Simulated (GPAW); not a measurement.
Planning a run of GPAW 26.7.0 on SnS (puckered monolayer (GeS type)). The input:

```python
import json
import numpy as np
from gpaw.mpi import world
from gpaw.response.g0w0 import G0W0

gw = G0W0('full.gpw',
    filename='gw',
    kpts=[0, 15],
    bands=(18, 22),
    ecut=24,
    nbands=57,
    truncation='2D',
    integrate_gamma='sphere',
    q0_correction=True,
    frequencies={'type': 'nonlinear', 'domega0': 0.15, 'omega2': 15.0},
    eta=0.1,
    nblocksmax=True)
gw.calculate()
res = {mode: {k: v for k, v in r.items() if k != 'sigma_eskwn'}
       for mode, r in gw.all_results.items()}

if world.rank == 0:
    with open('result.json', 'w') as f:
        json.dump(res, f, default=lambda x: x.tolist())
```

```sh
mpirun -n 4 gpaw python run.py
```

The stored states that it reads are on a 8×8×1 mesh. The cell holds 4 atoms: 2 Sn and 2 S. Its edges and angles: a = 4.024 Å, b = 3.978 Å, c = 13.400 Å, α = 90.0°, β = 90.0°, γ = 90.0°. Vacuum lies along c.

Question: Estimate wall time and host memory on 4 MPI ranks of Arm Neoverse V1, shared host.

It took 2 min; on shared hardware allow 60 s to 4 min. Peak host memory was 2.2 GiB.

The screening grows as filled bands × empty bands × pairs of k points, times the square of the screening basis for the matrix.

[Paths, hosts, dates, memory and timing lines, banners, echoed tables and standing remarks are left out of the program output.]

[Logs are printed without paths, hosts, clocks, repeated set-up lines and the standing remarks that a program may print on its own settings, such as how far it seeks lower states.]

[Runs of the session that timed out or met a known fault of the program may be left out.]

[Hosts, paths, dates, database ids (printed as entryN), source tags and the programs' standing remarks are cut or masked in the printed files.]
